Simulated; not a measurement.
# RbTlF2 (invented, alpha-NaFeO2 type): hot electrons and the phonons, part 3 of 4

How does electronic heating change the bonding of RbTlF2 (invented, alpha-NaFeO2 type)? The cell was relaxed beforehand at this level; its volume lies 1.9 % over that of the starting entry.

DFT PBE, scalar-relativistic, plane waves, PAW.

So far. Step 7 (Ground state, smearing width 0.7 eV, width 0.7 eV): Against step 5 (now smearing width 0.7 eV and width 0.7 eV), the free energy moves by -34.8 meV an atom, the gap on the ground-state mesh goes from 3.61 to 3.64 eV, the pressure goes from 0.00 to 0.34 GPa and the direct gap on the ground-state mesh goes from 4.02 eV to 4.07 eV. The relaxed cell has a = 4.035, c = 19.871 Å (conventional setting).

## 10. Dispersion with thermal carriers, carrier screening no

The reference: the carriers enter the force constants, but the long-range dipole term is left unscreened.

This step: DFT PBE, scalar-relativistic, plane waves, PAW.

input.yaml reads:

```yaml
crystal:
  lattice:
    - [2.0174741697, 1.1647892549, 6.623657364]
    - [-2.0174741697, 1.1647892549, 6.623657364]
    - [0.0, -2.3295785099, 6.623657364]
  atoms:
    - { symbol: Rb, position: [1.0, 0.0, 0.0] }
    - { symbol: Tl, position: [0.5, 0.5, 0.5] }
    - { symbol: F, position: [0.2500922302, 0.2500922302, 0.2500922302] }
    - { symbol: F, position: [0.7499077698, 0.7499077698, 0.7499077698] }
kpoints:
  mp_grid: { grid: [12, 12, 12] }
hamiltonian:
  xc: pbe
scf:
  occupations: { method: fermi_dirac, width: 0.45 }
  n_extra_bands: 10
output:
  eigenvalues: true
phonons:
  method: dfpt
  qmesh: [2, 2, 2]
  temperatures: { t_max: 1000, t_step: 50 }
  qpath:
    path:
      - [[0.0, 0.0, 0.0], [0.5, 0.5, 0.5], [0.81271718, 0.18728282, 0.5]]
      - [[0.5, -0.18728282, 0.18728282], [0.5, 0.0, 0.0], [0.0, 0.0, 0.0], [0.34364141, -0.34364141, 0.0]]
      - [[0.65635859, 0.0, 0.34364141], [0.5, 0.0, 0.5], [0.0, 0.0, 0.0]]
    npoints: 10
```

Launch:

```sh
dft run input.yaml --threads 4 --pin off --max-ram 8192MiB --backend cpu --events-out ev --progress --plain --runs-dir out
```

Numbers of over 12 decimals in the logs are rounded to 6 here.

What it wrote:

```text
Warning: phonons: the dynamical matrix that this run interpolates holds no multipole term above the dipole-dipole one, and a site of this crystal is no centre of inversion, so its interpolated transverse optical and acoustic branches and sound speeds can stay off near Gamma, and the density of states and the thermodynamics with them. What a run solves at a wave vector of phonons.qpoints, Gamma apart, where the deck admits one, is free of this, and under fd what a larger phonons.supercell samples
[...]
Crystal: 4 atoms, lattice volume = 93.391 Å³
Basis set: ecut = 420 eV, 1853 PW (Γ), exchange–correlation on 96×96×96 points (8 copies of the dense FFT grid, shifted against one another)
Bands: 28, of which v1, the nominal top of the filled ones, is band 18 counted from 1 (17 counted from 0)
Symmetry: 12 space group operations
k-points: 189 of 1728
[...]
SCF iter   1: F=—  HF=-16331.404958 eV  |F-HF|=—  |Δ(HF+E_count)|=         —  Δρ=1.01e-3  dr2=1.05e-3  ethr=1.77e-3  ⟨swp⟩=7.6  Hψ=25343  notcnv=0
[...]
SCF iter  10: F=-16331.405163 eV  HF=-16331.405163 eV  |F-HF|=1.27e-11  |Δ(HF+E_count)|=  9.09e-12  Δρ=2.22e-8  dr2=3.84e-13  ethr=1.00e-12  ⟨swp⟩=5.5  Hψ=19983  notcnv=0
SCF 1 converged in 10 iterations: F = -16331.405163 eV  dr2 = 3.84e-13
[...]
SCF iter   9: F=-16331.405163 eV  HF=-16331.405163 eV  |F-HF|=0.00e0  |Δ(HF+E_count)|=  1.82e-12  Δρ=1.59e-7  dr2=9.09e-12  ethr=1.00e-12  ⟨swp⟩=1.2  Hψ=11624  notcnv=0
SCF 2 converged in 9 iterations: F = -16331.405163 eV  dr2 = 9.09e-12
k-points: 476 of 1728 (irreducible under 2 space group operations, time reversal used)
[...]
SCF iter   7: F=-16331.392866 eV  HF=-16331.392866 eV  |F-HF|=9.46e-11  |Δ(HF+E_count)|=   2.91e-9  Δρ=2.15e-7  dr2=4.34e-11  ethr=1.00e-12  ⟨swp⟩=10.3  Hψ=67388  notcnv=0
SCF 3 converged in 7 iterations: F = -16331.392866 eV  dr2 = 4.34e-11
NSCF: frozen V_eff on 5 k-points
[...]
DFPT response loops at q = (0, 0, 0) (fractional): preconditioner auto → Kerker (q_TF=auto, 2.328 Å⁻¹) (partly filled bands, converged f_vac=0.084); β = 1.00, the filter's whole step (`scf.mixing.beta` (0.50) is not read by the response loops under this deck's `scf.mixing.preconditioner`; to damp them name `kerker` or `kerker_dos`, under which they read `scf.mixing.beta`, and type it under 1.00, their step now; both keys bind the ground state too); Broyden in place of MSR1
[...]
SCF converged after 10 iterations
Free energy (F): -16331.405163 eV
[...]
Internal energy: -16331.327232 eV  (E = F + TS)
E sigma→0 (E₀):  -16331.366198 eV
Entropy (-TS):   -0.077931 eV (-19.483 meV/atom)
Fermi energy:    5.540919 eV
[...]
--- Band table (eV; the first three rows and the last of 189) ---
  k-point 0: bands = [... 14 lower, 1.9766, 2.0063, 2.0063, 2.4901, 8.0874, 9.8589, 12.1023, 12.1023, ... 6 higher]
  k-point 1: bands = [... 14 lower, 1.9328, 2.0270, 2.0472, 2.6282, 8.1293, 9.9620, 11.3895, 11.9670, ... 6 higher]
  k-point 2: bands = [... 14 lower, 1.8654, 2.0578, 2.0659, 2.8424, 8.2658, 10.0131, 10.5023, 11.6945, ... 6 higher]
  k-point 188: bands = [... 14 lower, 1.8500, 2.1078, 2.1078, 2.9719, 6.9562, 10.6544, 11.7063, 11.7063, ... 6 higher]
--- Phonons (Γ-DFPT): 6 representative perturbations + reference (Σ response iterations 19) ---
  ASR residual: 1.469e-5 → 0.000e0 eV/Å²; symmetrization residual: 3.666e-6 eV/Å²
  ASR residual per site (eV/Å²): 7.32e-6 1.47e-5 5.90e-6 5.90e-6
[...]
Unit cell's response to a homogeneous field, on a k mesh of 12×12×12: 2 representative field directions (Σ response iterations 19)
  ε∞ (high-frequency dielectric tensor):
        2.935442     0.000000     0.000000
       -0.000000     2.935442     0.000000
        0.000000     0.000000     2.671214
  ε⁰ (static dielectric tensor): not given — the deck does not say what the cell's rigid motions are, and on a molecule in a box or a wire the rigid rotations would enter the sum over the modes at Γ. For a crystal or a slab, whose only rigid motions are the translations, set phonons.rigid_motions: translations.
  Born effective charges Z* (e; rows j = field, columns β = displacement):
    site 0:
         1.19984    0.00000   -0.00000
         0.00000    1.19984   -0.00000
         0.00000   -0.00000    1.48627
    site 1:
         1.72187    0.00000   -0.00000
         0.00000    1.72187    0.00000
         0.00000    0.00000    1.27032
    site 2:
        -1.46086    0.00000    0.00000
         0.00000   -1.46086   -0.00000
         0.00000   -0.00000   -1.37830
    site 3:
        -1.46086    0.00000    0.00000
         0.00000   -1.46086   -0.00000
         0.00000   -0.00000   -1.37830
  Z* charge neutrality: 3.308e-5 e pre-enforcement
  k-mesh period / interband length: 48.4 Å / 1.37 Å = 35.31 at k = (0.0000, 0.0000, -0.5000), direct gap 3.880 eV — 14 or more, which is no proof of convergence
  optical modes at Γ without the LO–TO term, one row a degenerate level:
      ω (cm⁻¹)  modes    IR ((D/Å)²/amu)
         18.64      2             2.0261
         95.68      1             0.8242
        108.85      2             9.7867
        109.41      1             4.5681
        132.58      2             0.0000
        222.69      1             0.0000
  optical modes at Γ + LO–TO along q̂ = [1.0000, 0.0000, 0.0000]:
      ω (cm⁻¹)  modes    IR ((D/Å)²/amu)
         18.64      1             1.0131
         44.40      1             0.0380
         95.68      1             0.8242
        108.85      1             4.8933
        109.41      1             4.5681
        132.58      2             0.0000
        222.69      1             0.0000
        237.02      1             5.8684
  optical modes at Γ + LO–TO along q̂ = [0.0000, 1.0000, 0.0000]:
      ω (cm⁻¹)  modes    IR ((D/Å)²/amu)
         18.64      1             1.0131
         44.40      1             0.0380
         95.68      1             0.8242
        108.85      1             4.8933
        109.41      1             4.5681
        132.58      2             0.0000
        222.69      1             0.0000
        237.02      1             5.8684
  optical modes at Γ + LO–TO along q̂ = [0.0000, 0.0000, 1.0000]:
      ω (cm⁻¹)  modes    IR ((D/Å)²/amu)
         18.64      2             2.0261
         97.80      1             0.0024
        108.85      2             9.7867
        132.58      2             0.0000
        222.69      1             0.0000
        240.13      1             5.3899
--- Phonons (arbitrary-q DFPT): 4 irreducible q on the 2×2×2 mesh ---
  q = [0.0000, 0.0000, 0.0000] (star 1, of the zone-centre solve; hermiticity 2.82e-6, symmetrization 6.10e-11): -0.00 0.00 0.00 18.64 18.64 95.68 108.85 108.85 109.41 132.58 132.58 222.69
  q = [0.0000, 0.0000, -0.5000] (star 3, 9 solved perturbations on 476 of 1728 k-point pairs; hermiticity 3.74e-5, symmetrization 1.87e-5): 23.21 33.28 58.72 59.85 75.61 92.47 92.52 102.44 134.13 139.60 147.66 185.65
  q = [0.0000, -0.5000, -0.5000] (star 3, 6 solved perturbations in 4032 linear systems a pass and spin channel, the states on 868 of 1728 k-point pairs; hermiticity 4.14e-5, symmetrization 1.92e-5): -21.83 -15.24 42.03 44.53 72.58 101.68 104.05 106.08 109.27 132.25 134.50 216.73
[...]
sum rule: each row above includes the acoustic sum rule's correction from the zone centre's row sums; it moved no ω² by more than (0.29 cm⁻¹)²
  mesh force constants: q→R imaginary residual 9.38e-18; ASR residual 1.469e-5 → 0.000e0 eV/Å²; symmetrization residual 1.776e-15 eV/Å²
  interpolated dispersion: 74 rows × 12 modes
  density of states and harmonic sums: on the 18×18×18 q-mesh, interpolated from the force constants of a 2×2×2 supercell (with the dipole–dipole term)
  largest difference from the sums on the solved wave vectors: F 2.75e-1 eV, S 3.67e-4 and C_V 9.14e-5 eV/K
  zero-point energy: 0.070869 eV/cell   skipped modes (ω ≤ 0): 45, of them read as no rigid motion or as one in doubt: 42 (6.276e-2 modes/cell left out, lowest -21.83 cm⁻¹)   left out of the sums: 5.27e-3 of the cell's modes: C_V's classical limit lies that fraction below 3 k_B per atom; for a crystal, a wire or a layer, F and S can be off by more, and a phonons.interpolated_qmesh denser along its periods is the remedy for the sampling
```

The job ended after 27 min (4 threads of Arm Neoverse V1, shared host; peak memory 4.6 GiB; 1.8 h of CPU time).

Numbers from this step:

| Property | Result |
| --- | --- |
| free energy | -16331.4052 eV |
| energy at zero smearing | -16331.3662 eV |
| smearing term TS | 0.07793 eV |
| energy per atom | -4082.8415 eV |
| VBM k | 0.1667, -0.5, -0.25 |
| CBM k | -0.5, -0.5, -0.5 |
| ε static absent | rigid_motions_undeclared |
| lowest on path | -21.83 cm⁻¹ |
| zero point energy | 0.07087 eV/cell |
| unstable on mesh | yes |
| share imaginary | 0.0052 |
| highest frequency | 239.7 cm⁻¹ |
| mean frequency | 95.8 cm⁻¹ |
| gap on the ground-state mesh | 3.576 eV |
| direct gap on the ground-state mesh | 3.887 eV |

ε∞:

```
2.94 0.00 0.00
0.00 2.94 0.00
0.00 0.00 2.67
```

Born charge (rows field, columns displacement) (e), principal values of the symmetric part by kind of site:

```
atom  atoms with these values    low  middle   high   mean
 Rb1                        1   1.20    1.20   1.49   1.30
 Tl2                        1   1.27    1.72   1.72   1.57
  F3                        2  -1.46   -1.46  -1.38  -1.43
```

In full for F3:

```
-1.46  0.00  0.00
 0.00 -1.46  0.00
 0.00  0.00 -1.38
```

LO-TO term included. Phonon branches along the path, in cm⁻¹:

```
     point  branch 1  branch 2  branch 3  branch 4  branch 9  branch 10  branch 11  branch 12
         Γ         0         0         0        19       133        133        223        240
   halfway        11        11        30        31       132        132        216        233
         T        12        12        41        41       131        131        210        224
   halfway        20        32        40        54       115        133        188        193
        H2        30        31        40        71       127        131        150        163
jump to H0        30        31        40        71       127        131        150        163
   halfway        28        31        53        69       132        136        148        172
         L        23        33        59        60       134        140        148        186
   halfway        19        24        46        47       125        131        180        217
         Γ         0         0         0        19       133        133        223        237
   halfway        16        25        49        56       123        136        163        216
        S0        30        32        40        70       128        130        147        164
jump to S2        30        32        40        70       128        130        147        164
   halfway         9        26        39        66       116        131        131        201
         F       -22       -15        42        44       109        132        134        217
   halfway        18        19        45        47       121        122        172        228
         Γ         0         0         0        19       133        133        223        237
```

Tetrahedra on 18 18 18, mean over bins of 5 cm⁻¹. Table of phonon density of states by wavenumber; read off at these points:

```
wavenumber (cm⁻¹)  phonon density of states (1/cm⁻¹/cell)
              -22                                  1.0e-4
               -8                                 0.00302
                2                                 0.00422
               18                                  0.0938
               28                                  0.0717
               32                                  0.0909
               42                                  0.0881
               52                                  0.0699
               68                                  0.0388
               78                                  0.0892
               92                                  0.0546
              102                                   0.109
              112                                   0.130
              118                                  0.0590
              128                                   0.112
              132                                   0.157
              142                                  0.0268
              152                                  0.0151
              168                                  0.0144
              178                                  0.0176
              192                                  0.0244
              202                                  0.0243
              218                                  0.0207
              228                                  0.0107
              242                                       0
```

Harmonic. Thermo, by row:

```
T (K)  F_vib (meV/atom)  S (J/mol-atom/K)  C_V (J/mol-atom/K)
    0             17.72                 0                   0
   50             15.05              12.1               14.19
  100              5.43             24.36               20.66
  150              -9.6              33.2               22.74
  200            -28.61             39.88                23.6
  250             -50.7              45.2               24.02
  300             -75.3              49.6               24.25
  350              -102             53.35                24.4
  400            -130.5             56.61               24.49
  450            -160.6              59.5               24.56
  500            -192.1             62.09               24.61
  550            -224.9             64.44               24.64
  600            -258.9             66.58               24.67
  650            -293.9             68.56               24.69
  700            -329.9             70.39               24.71
  750            -366.8             72.09               24.72
  800            -404.6             73.69               24.73
  850            -443.2             75.19               24.74
  900            -482.5             76.61               24.75
  950            -522.6             77.94               24.75
 1000            -563.3             79.21               24.76
```

Table of C_V, S by temperature; values in J/mol-atom/K:

```
temperature (K)   C_V     S
              0     0     0
             50  14.2  12.1
            100  20.7  24.4
            150  22.7  33.2
            200  23.6  39.9
            250  24.0  45.2
            300  24.3  49.6
            350  24.4  53.3
            400  24.5  56.6
            450  24.6  59.5
            500  24.6  62.1
            550  24.6  64.4
            600  24.7  66.6
            650  24.7  68.6
            700  24.7  70.4
            750  24.7  72.1
            800  24.7  73.7
            850  24.7  75.2
            900  24.7  76.6
            950  24.8  77.9
           1000  24.8  79.2
```

No LO-TO term; unit eigenvectors of the mass-weighted matrix. Modes at Γ, with each element's share of the kinetic energy:

```
mode  frequency (cm⁻¹)  symmetry  Rb %  Tl %  F %
   1               0.0         -    26    62   12
   2               0.0         -    26    62   12
   3               0.0         -    26    62   12
   4              18.6        Eu    41    38   21
   5              18.6        Eu    41    38   21
   6              95.7       A2u    36    37   27
   7             108.9         -    33     0   67
   8             108.9         -    33     0   67
   9             109.4         -    38     0   62
  10             132.6        Eg     0     0  100
  11             132.6        Eg     0     0  100
  12             222.7       A1g     0     0  100
```

Displacements in mode 5 (18.6 cm⁻¹), the largest set to 1:
```
Rb1 -0.27  0.93  0.00
Tl2  0.17 -0.57  0.00
F3  -0.29  1.00  0.00
F4  -0.29  1.00  0.00
```

Displacements in mode 6 (95.7 cm⁻¹), the largest set to 1:
```
Rb1  0.00  0.00 -0.77
Tl2  0.00  0.00  0.51
F3   0.00  0.00 -1.00
F4   0.00  0.00 -1.00
```

Lowest modes at the softest wavevector of the mesh; phase exp(i q.(R + tau)). Modes at q = (0.000, 0.500, 0.500), with each element's share of the kinetic energy (negative means imaginary):

```
mode  frequency (cm⁻¹)  Rb %  Tl %  F %
   1             -21.8    22    57   22
   2             -15.2    22    60   18
   3              42.0    17    74    9
   4              44.5    38    40   22
   5              72.6    25    55   20
   6             101.7    39     2   59
```

Displacements in mode 1 (-21.8 cm⁻¹), the largest set to 1, in the home cell:
```
Rb1  0.12  0.07  0.76
Tl2 -0.34 -0.20 -0.71
F3   1.00  0.58 -0.08
F4   1.00  0.58 -0.08
```

Displacements in mode 6 (101.7 cm⁻¹), the largest set to 1, in the home cell:
```
Rb1  0.04  0.02  0.65
Tl2  0.05  0.03 -0.08
F3  -1.00 -0.58 -0.30
F4  -1.00 -0.58 -0.30
```

(Continued in part 4 of 4.)

[Launcher and loader lines and one remark on files are left out of these logs.]

[Logs are printed without paths, hosts, clocks, repeated set-up lines and the standing remarks that a program may print on its own settings, such as how far it seeks lower states.]

[Hosts, paths, dates, database ids (printed as entryN), source tags and the programs' standing remarks are cut or masked in the printed files.]
